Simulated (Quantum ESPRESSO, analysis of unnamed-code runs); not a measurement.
# AlN (F-43m):F_N (−1), modes by finite differences (Quantum ESPRESSO)

Aim: the highest vibrational modes at F_N in AlN (F-43m), charge −1, from forces under small displacements. Model: a cell of 54 host atoms with 1 N taken out and 1 F put in.

Main program and level: Quantum ESPRESSO 7.5; Quantum ESPRESSO plane-wave DFT, LDA, GBRV 1.5 LDA potentials; relaxation and finite-displacement force constants of a defect supercell.

### Step 1. The structure

The cell holds 54 atoms: 27 Al, 26 N and 1 F. Its edges and angles: a = 9.224 Å, b = 9.224 Å, c = 9.224 Å, α = 60.0°, β = 60.0°, γ = 60.0°. It derives from AlN. Nearest the centre at fractional (0.417, 0.417, 0.417): F28 at 0.01 Å, Al33 at 1.85 Å, Al29 at 1.87 Å, Al27 at 1.88 Å, Al45 at 1.88 Å, N34 at 3.04 Å, N16 at 3.05 Å, N26 at 3.07 Å. The cell carries charge −1.

The host's cell was relaxed beforehand at this level; the supercell's shortest repeat is 9.2 Å, and it is sampled at the zone centre.

### Step 2. Relaxation

Harmonic modes want a structure without forces; the start is slightly displaced and has no symmetry.

pw.in

```
&CONTROL
  calculation = 'relax'
  prefix = 'pwscf'
  outdir = './tmp'
  pseudo_dir = './pseudo'
  tprnfor = .true.
  disk_io = 'low'
  nstep = 90
  forc_conv_thr = 0.00047
  etot_conv_thr = 0.0001
/
&SYSTEM
  ibrav = 0
  nat = 54
  ntyp = 3
  ecutwfc = 45
  ecutrho = 360
  nbnd = 118
  occupations = 'smearing'
  smearing = 'fd'
  degauss = 0.00073499
  nspin = 2
  starting_magnetization(1) = 0.1667
  starting_magnetization(2) = 0.1
  starting_magnetization(3) = 0.0714
  tot_magnetization = 1
  tot_charge = -1
  nosym = .true.
/
&ELECTRONS
  conv_thr = 5d-08
  electron_maxstep = 100
  mixing_beta = 0.3
/
&IONS
  ion_dynamics = 'bfgs'
/
ATOMIC_SPECIES
Al    26.9815 al_lda_v1.uspp.F.UPF
N     14.0070 n_lda_v1.2.uspp.F.UPF
F     18.9984 f_lda_v1.4.uspp.F.UPF
CELL_PARAMETERS angstrom
   0.0000000000    6.5226387534    6.5226387534
   6.5226387534    0.0000000000    6.5226387534
   6.5226387534    6.5226387534    0.0000000000
ATOMIC_POSITIONS crystal
Al     0.0000268805   -0.0006573106    0.0006601395
N      0.0826943372    0.0816918570    0.0829267309
Al     0.0009059199   -0.0020378388    0.3355094833
N      0.0850203852    0.0824670084    0.4161060962
Al    -0.0012247353    0.0011574654    0.6657516206
N      0.0804620259    0.0851522697    0.7497800404
Al    -0.0014143624    0.3305122894   -0.0015511653
N      0.0824581994    0.4181656226    0.0812937424
Al    -0.0032890543    0.3308346387    0.3361925058
N      0.0840272637    0.4162333110    0.4158611995
Al     0.0000849312    0.3309981187    0.6654830545
N      0.0845546962    0.4135882302    0.7512183674
Al     0.0003832549    0.6649413159    0.0016505612
N      0.0836621280    0.7498178832    0.0832585711
Al     0.0030586005    0.6667329290    0.3304498312
N      0.0862376963    0.7473701134    0.4157386113
Al     0.0039142287    0.6645053935    0.6673527614
N      0.0854611087    0.7491984277    0.7480435883
Al     0.3342591570   -0.0010787924    0.0006446534
N      0.4167766062    0.0816695850    0.0865315394
Al     0.3327133644    0.0009126459    0.3328878418
N      0.4171400529    0.0824087586    0.4148610706
Al     0.3320948741   -0.0018052348    0.6705387733
N      0.4160332489    0.0793848176    0.7521210904
Al     0.3351994085    0.3343579938   -0.0020898043
N      0.4150739142    0.4174118115    0.0841735988
Al     0.3348806747    0.3308016704    0.3352896263
F      0.4172824056    0.4157731940    0.4168617707
Al     0.3322659305    0.3343742404    0.6651720684
N      0.4192685249    0.4155667048    0.7500798657
Al     0.3337388307    0.6654795771    0.0011315669
N      0.4161214768    0.7518867842    0.0838661060
Al     0.3332751159    0.6628425502    0.3341888049
N      0.4176220980    0.7469750206    0.4150110351
Al     0.3347694630    0.6633178375    0.6703927652
N      0.4181871719    0.7496132690    0.7489518587
Al     0.6674404394    0.0008416692   -0.0012473472
N      0.7481225795    0.0850286619    0.0828336274
Al     0.6657123761    0.0015518381    0.3318626438
N      0.7523258636    0.0814507242    0.4165762481
Al     0.6657480070    0.0006458947    0.6662261486
N      0.7514133605    0.0827543893    0.7459847613
Al     0.6680799127    0.3279046193    0.0005336850
N      0.7490533995    0.4194046996    0.0823355589
Al     0.6661853001    0.3366873458    0.3302804671
N      0.7479516400    0.4180851062    0.4185636963
Al     0.6669924183    0.3355339827    0.6640983740
N      0.7496532137    0.4151891229    0.7502290646
Al     0.6673628005    0.6688613935   -0.0036344963
N      0.7513031541    0.7487274882    0.0842514925
Al     0.6664453075    0.6655996721    0.3328034200
N      0.7492144886    0.7500957866    0.4165891834
Al     0.6692259679    0.6679111731    0.6622518758
N      0.7499476428    0.7508281007    0.7476282758
K_POINTS gamma
```

Started as:

```console
> OMP_NUM_THREADS=1 mpirun -n 4 pw.x -in pw.in > pw.out
```

The log of the run:

```text
[shortened: banners, details of potentials and solvers, and blank lines are left out]
     gamma-point specific algorithms are used
     bravais-lattice index     =            0
     lattice parameter (alat)  =      17.4316  a.u.
     unit-cell volume          =    3745.3859 (a.u.)^3
     number of atoms/cell      =           54
     number of atomic types    =            3
     number of electrons       =       219.00 (up: 110.00, down: 109.00)
     number of Kohn-Sham states=          118
     kinetic-energy cutoff     =      45.0000  Ry
     charge density cutoff     =     360.0000  Ry
     scf convergence threshold =      5.0E-08
     mixing beta               =       0.3000
     number of iterations used =            8  plain     mixing
     energy convergence thresh.=      1.0E-04
     force convergence thresh. =      4.7E-04
     Exchange-correlation=  SLA  PZ   NOGX NOGC
                           (   1   1   0   0   0   0   0)
     nstep                     =           90
     crystal axes: (cart. coord. in units of alat)
               a(1) = (   0.000000   0.707107   0.707107 )
               a(2) = (   0.707107   0.000000   0.707107 )
               a(3) = (   0.707107   0.707107   0.000000 )
     PseudoPot. # 1 for Al read from file:
     al_lda_v1.uspp.F.UPF
     Pseudo is Ultrasoft + core correction, Zval =  3.0
[...]
PseudoPot. # 2 for N  read from file:
     n_lda_v1.2.uspp.F.UPF
     Pseudo is Ultrasoft + core correction, Zval =  5.0
     PseudoPot. # 3 for F  read from file:
     f_lda_v1.4.uspp.F.UPF
     Pseudo is Ultrasoft, Zval =  7.0
     atomic species   valence    mass     pseudopotential
     Al                3.00    26.98150     Al( 1.00)
     N                 5.00    14.00700     N ( 1.00)
     F                 7.00    18.99840     F ( 1.00)
     Starting magnetic structure
     atomic species   magnetization
     Al              0.167
     N               0.100
     F               0.071
     No symmetry found
     site n.     atom                  positions (alat units)
         1        Al     tau(   1) = (   0.0000020   0.0004858  -0.0004458  )
         2        N      tau(   2) = (   0.1164029   0.1171118   0.1162386  )
         3        Al     tau(   3) = (   0.2358001   0.2378816  -0.0008004  )
         4        N      tau(   4) = (   0.3525444   0.3543499   0.1184315  )
[...]
number of k points=     1  Fermi-Dirac smearing, width (Ry)=  0.0007
                       cart. coord. in units 2pi/alat
        k(    1) = (   0.0000000   0.0000000   0.0000000), wk =   1.0000000
     Dense  grid:   216136 G-vectors     FFT dimensions: ( 108, 108, 108)
     Smooth grid:    76255 G-vectors     FFT dimensions: (  75,  75,  75)
     Generating pointlists ...
     new r_m :   0.0818 (alat units)  1.4260 (a.u.) for type    1
     new r_m :   0.0818 (alat units)  1.4260 (a.u.) for type    2
     new r_m :   0.0832 (alat units)  1.4506 (a.u.) for type    3
     starting charge     217.9406, renormalised to     219.0000
     Self-consistent Calculation
     iteration #  1     ecut=    45.00 Ry     beta= 0.30
     total energy              =    -754.28031450 Ry
     estimated scf accuracy    <      16.52642441 Ry
     total magnetization       =     1.00 Bohr mag/cell
     absolute magnetization    =     1.72 Bohr mag/cell
     iteration #  2     ecut=    45.00 Ry     beta= 0.30
     total energy              =    -756.05090972 Ry
     estimated scf accuracy    <       1.25045583 Ry
     total magnetization       =     1.00 Bohr mag/cell
[...]
[... 423 further cycles ...]
[...]
iteration #  5     ecut=    45.00 Ry     beta= 0.30
     total energy              =    -756.50643606 Ry
     estimated scf accuracy    <          2.7E-09 Ry
     total magnetization       =     1.00 Bohr mag/cell
     absolute magnetization    =     1.04 Bohr mag/cell
     iteration #  6     ecut=    45.00 Ry     beta= 0.30
     Magnetic moment per site  (integrated on atomic sphere of radius R)
     atom   1 (R=0.079)  charge=  0.3759  magn=  0.0018
     atom   2 (R=0.082)  charge=  4.0245  magn=  0.0233
     atom   3 (R=0.079)  charge=  0.3816  magn=  0.0066
     atom   4 (R=0.082)  charge=  4.0180  magn=  0.0223
[...]
End of self-consistent calculation
 ------ SPIN UP ------------
          k = 0.0000 0.0000 0.0000 (  9598 PWs)   bands (ev):
   -17.1095  -8.0694  -6.7365  -6.7225  -6.6954  -6.6531  -6.6462  -6.6258
    -6.5984  -6.4366  -6.2301  -6.2191  -6.1831  -6.1624  -6.1339  -5.7888
    -5.4613  -5.4303  -5.4086  -5.4012  -5.3855  -5.3818  -5.3592  -5.3467
    -5.3409  -5.3322  -5.2955  -0.8960   0.6416   1.0138   1.8185   1.9029
[...]
------ SPIN DOWN ----------
          k = 0.0000 0.0000 0.0000 (  9598 PWs)   bands (ev):
   -17.1099  -8.0496  -6.7113  -6.6961  -6.6668  -6.6446  -6.6207  -6.6168
    -6.5899  -6.4262  -6.2120  -6.1976  -6.1721  -6.1469  -6.1086  -5.7709
    -5.4335  -5.4152  -5.3973  -5.3876  -5.3709  -5.3649  -5.3410  -5.3315
    -5.3304  -5.3220  -5.2847  -0.8928   0.6452   1.0195   1.8894   2.0444
[...]
the spin up/dw Fermi energies are    10.8800   10.4196 ev
!    total energy              =    -756.50643606 Ry
     estimated scf accuracy    <          3.5E-10 Ry
     smearing contrib. (-TS)   =       0.00000000 Ry
     internal energy E=F+TS    =    -756.50643606 Ry
     The total energy is F=E-TS. E is the sum of the following terms:
     one-electron contribution =     -54.47154434 Ry
     hartree contribution      =     168.99171346 Ry
     xc contribution           =    -269.69886332 Ry
     ewald contribution        =    -601.32774185 Ry
     total magnetization       =     1.00 Bohr mag/cell
     absolute magnetization    =     1.04 Bohr mag/cell
     convergence has been achieved in   6 iterations
     Forces acting on atoms (cartesian axes, Ry/au):
     atom    1 type  1   force =     0.00001263    0.00008963   -0.00008113
     atom    2 type  2   force =    -0.00003932   -0.00000880    0.00006862
     atom    3 type  1   force =    -0.00005249   -0.00007400    0.00032384
     atom    4 type  2   force =    -0.00002272    0.00026638   -0.00003804
[...]
Total force =     0.001724     Total SCF correction =     0.000035
     Energy error            =      4.9E-06 Ry
     Gradient error          =      6.1E-04 Ry/Bohr
     number of scf cycles    =  52
     number of bfgs steps    =  51
     energy             old  =    -756.5064311500 Ry
     energy             new  =    -756.5064360566 Ry
     CASE: energy            _new < energy            _old
     new trust radius        =       0.0033270641 bohr
     new conv_thr            =       0.0000000005 Ry
ATOMIC_POSITIONS (crystal)
Al              -0.0013666005        0.0012533617       -0.0028738585
N                0.0862031066        0.0804834769        0.0779228322
Al               0.0032021841        0.0040885433        0.3274013728
N                0.0886142473        0.0799957927        0.4167582303
[...]
Generating pointlists ...
     Self-consistent Calculation
     iteration #  1     ecut=    45.00 Ry     beta= 0.30
     total energy              =    -756.50643880 Ry
     estimated scf accuracy    <       0.00000254 Ry
     total magnetization       =     1.00 Bohr mag/cell
     absolute magnetization    =     1.04 Bohr mag/cell
     iteration #  2     ecut=    45.00 Ry     beta= 0.30
     total energy              =    -756.50643858 Ry
     estimated scf accuracy    <       0.00000066 Ry
     total magnetization       =     1.00 Bohr mag/cell
[...]
iteration #  5     ecut=    45.00 Ry     beta= 0.30
     total energy              =    -756.50643870 Ry
     estimated scf accuracy    <          1.4E-09 Ry
     total magnetization       =     1.00 Bohr mag/cell
     absolute magnetization    =     1.04 Bohr mag/cell
     iteration #  6     ecut=    45.00 Ry     beta= 0.30
     Magnetic moment per site  (integrated on atomic sphere of radius R)
     atom   1 (R=0.079)  charge=  0.3759  magn=  0.0018
     atom   2 (R=0.082)  charge=  4.0244  magn=  0.0233
     atom   3 (R=0.079)  charge=  0.3816  magn=  0.0066
     atom   4 (R=0.082)  charge=  4.0180  magn=  0.0223
[...]
End of self-consistent calculation
 ------ SPIN UP ------------
          k = 0.0000 0.0000 0.0000 (  9598 PWs)   bands (ev):
   -17.1105  -8.0695  -6.7364  -6.7224  -6.6952  -6.6529  -6.6465  -6.6257
    -6.5987  -6.4370  -6.2300  -6.2192  -6.1830  -6.1623  -6.1340  -5.7890
    -5.4612  -5.4302  -5.4086  -5.4008  -5.3856  -5.3816  -5.3592  -5.3472
    -5.3410  -5.3327  -5.2954  -0.8971   0.6414   1.0135   1.8187   1.9032
[...]
------ SPIN DOWN ----------
          k = 0.0000 0.0000 0.0000 (  9598 PWs)   bands (ev):
   -17.1110  -8.0497  -6.7112  -6.6959  -6.6666  -6.6445  -6.6207  -6.6169
    -6.5902  -6.4265  -6.2119  -6.1976  -6.1720  -6.1469  -6.1087  -5.7711
    -5.4333  -5.4150  -5.3973  -5.3873  -5.3711  -5.3647  -5.3410  -5.3316
    -5.3308  -5.3225  -5.2847  -0.8938   0.6450   1.0193   1.8897   2.0445
[...]
the spin up/dw Fermi energies are    10.8806   10.4201 ev
!    total energy              =    -756.50643870 Ry
     estimated scf accuracy    <          2.1E-10 Ry
     smearing contrib. (-TS)   =       0.00000000 Ry
     internal energy E=F+TS    =    -756.50643870 Ry
     The total energy is F=E-TS. E is the sum of the following terms:
     one-electron contribution =     -54.45828354 Ry
     hartree contribution      =     168.98467288 Ry
     xc contribution           =    -269.69885301 Ry
     ewald contribution        =    -601.33397503 Ry
     total magnetization       =     1.00 Bohr mag/cell
     absolute magnetization    =     1.04 Bohr mag/cell
     convergence has been achieved in   6 iterations
     Forces acting on atoms (cartesian axes, Ry/au):
     atom    1 type  1   force =     0.00005645   -0.00000164   -0.00006069
     atom    2 type  2   force =    -0.00005366   -0.00008000    0.00003735
     atom    3 type  1   force =    -0.00005938   -0.00006741    0.00028532
     atom    4 type  2   force =    -0.00001686    0.00027048   -0.00006744
[...]
Total force =     0.001496     Total SCF correction =     0.000027
     Energy error            =      2.6E-06 Ry
     Gradient error          =      4.6E-04 Ry/Bohr
     bfgs converged in  53 scf cycles and  52 bfgs steps
     (criteria: energy <  1.0E-04 Ry, force <  4.7E-04 Ry/Bohr)
     End of BFGS Geometry Optimization
     Final energy             =    -756.5064386994 Ry
Begin final coordinates
ATOMIC_POSITIONS (crystal)
Al              -0.0013666005        0.0012533617       -0.0028738585
N                0.0862031066        0.0804834769        0.0779228322
Al               0.0032021841        0.0040885433        0.3274013728
N                0.0886142473        0.0799957927        0.4167582303
[...]
End final coordinates
   JOB DONE.
```

Elapsed: 32 min, on 4 MPI ranks of Intel Xeon Platinum 8259CL at 2.50GHz (Skylake/Cascade Lake), shared host; peak memory 1 GiB.

(Continued in part 2 of 2.)

[Logs are printed without paths, hosts, clocks, repeated set-up lines and the standing remarks that a program may print on its own settings, such as how far it seeks lower states.]

[Hosts, paths, dates, database ids (printed as entryN), source tags and the programs' standing remarks are cut or masked in the printed files.]
